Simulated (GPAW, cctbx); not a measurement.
## By hand: from a DFT structure factor to an extinction distance in TiCo

TiCo, Pm-3m (no. 221), a = 2.9778 Å, b = 2.9778 Å, c = 2.9778 Å, α = 90.00°, β = 90.00°, γ = 90.00°.

| atom | mult. | x | y | z |
| --- | --- | --- | --- | --- |
| Co1 | 1 | 1/2 | 1/2 | 1/2 |
| Ti1 | 1 | 0 | 0 | 0 |

The structure was built from the caesium chloride structure type, with a starting volume within about 10 % of a database entry's, and then relaxed; it need not be the stable form.

A DFT run (GPAW, PBE, 450 eV, 8×8×8 k-points, Fermi–Dirac width 0.1 eV, spin-polarised) gives the static X-ray structure factor of 011 as 34.436 e for the conventional cell; superposed free atoms give 34.570 e. **Problem.** Find the Fourier component V of the crystal potential and the two-beam extinction distance at 120 kV in both cases, then the holographic phase shift per nanometre.

## Step 1: Geometry

The cell volume is Ω = 26.41 Å³ and d(011) = 2.1056 Å, so g = 1/d = 0.4749 Å⁻¹.

## Step 2: The nuclei

Electrons feel nuclei as well as electrons, so the nuclear charges are summed with the same phases.

Phase sums Σ exp(2πi h·x), turned so that the total is real and positive: Co +1.000, Ti +1.000. Then F_Z = 27 × (+1.000) + 22 × (+1.000) = 49.00 e. The electron term has the same sign for this reflection.

## Step 3: Mott–Bethe

Poisson's equation, term by term, gives V = (e/4πε₀)(F_Z − F)/(πΩg²), with e/4πε₀ = 14.3996 V Å.

The prefactor is 14.3996 × 2.1056²/(π × 26.41) = 0.76958 V per electron. Free atoms: (49.00 − 34.570) × 0.76958 = 11.105 V. Crystal: (49.00 − 34.436) × 0.76958 = 11.208 V. F changes by -0.39 % and V by +0.9 %: the same 0.13 e is measured against F_Z − F = 14.4 e in place of F = 34.6 e.

## Step 4: Extinction distance

In the two-beam case ξ = 1/(λU) with U = 2γm₀eV/h², that is ξ = 150.41 V Å²/(γλV).

At 120 kV, λ = 0.03349 Å and γ = 1.2348. Free atoms: ξ = 327 Å. Crystal: ξ = 324 Å. The thickness fringes go as sin²(πt/ξ), so the two patterns slip by a quarter of a period when t|1/ξ₁ − 1/ξ₀| = 1/4, at t ≈ 882 nm, thicker than usual samples. Thermal motion, absorption and many-beam coupling, left out here, change a real pattern.

## Step 5: Phase shift

A slab run (normal [001], unrelaxed) gives a mean inner potential of 21.37 V; free atoms give 26.97 V. The phase shift is φ = C_E V₀ t, with C_E = (2π/λE)(E + m₀c²)/(E + 2m₀c²).

C_E = 8.638 × 10⁻³ rad/(V nm). The shift is 0.1846 rad/nm in the crystal and 0.2330 rad/nm for free atoms. A sample 50 nm thick gives φ = 9.23 rad; read with the free-atom value it would seem 39.6 nm thick.

## Step 6: Answer

V(011) is 11.21 V against 11.11 V, and ξ is 324 against 327 Å. The phase shift is 0.185 rad/nm, and free atoms would misjudge a thickness by -21 %. Limits: static atoms, two beams; a ferromagnetic start is the only order tried, and the real ground state may be antiferromagnetic or insulating.

Measured cost of this study's runs, whether or not they are used above (TiCo), on shared hosts:

| program | run | level | atoms | k-mesh | cutoff | hardware | wall time |
| --- | --- | --- | --- | --- | --- | --- | --- |
| GPAW | relaxation | PBE, spin-polarised | 2 | 7×7×7 | 570 eV | 4 MPI ranks of Arm Neoverse N1 | 40 s |
| GPAW | SCF and density | PBE, spin-polarised | 2 | 8×8×8 | 450 eV | 4 MPI ranks of Arm Neoverse N1 | 16 s |
| cctbx | structure factors | – | – | – | – | 1 thread of Arm Neoverse N1 | 0.4 s |
| GPAW | slab of the crystal | PBE, spin-polarised | – | 6×6×1 | 450 eV | 4 MPI ranks of Arm Neoverse N1 | 6.8 min |

Each time is that of one step. Some steps read the files of earlier runs, which need not all be listed here.
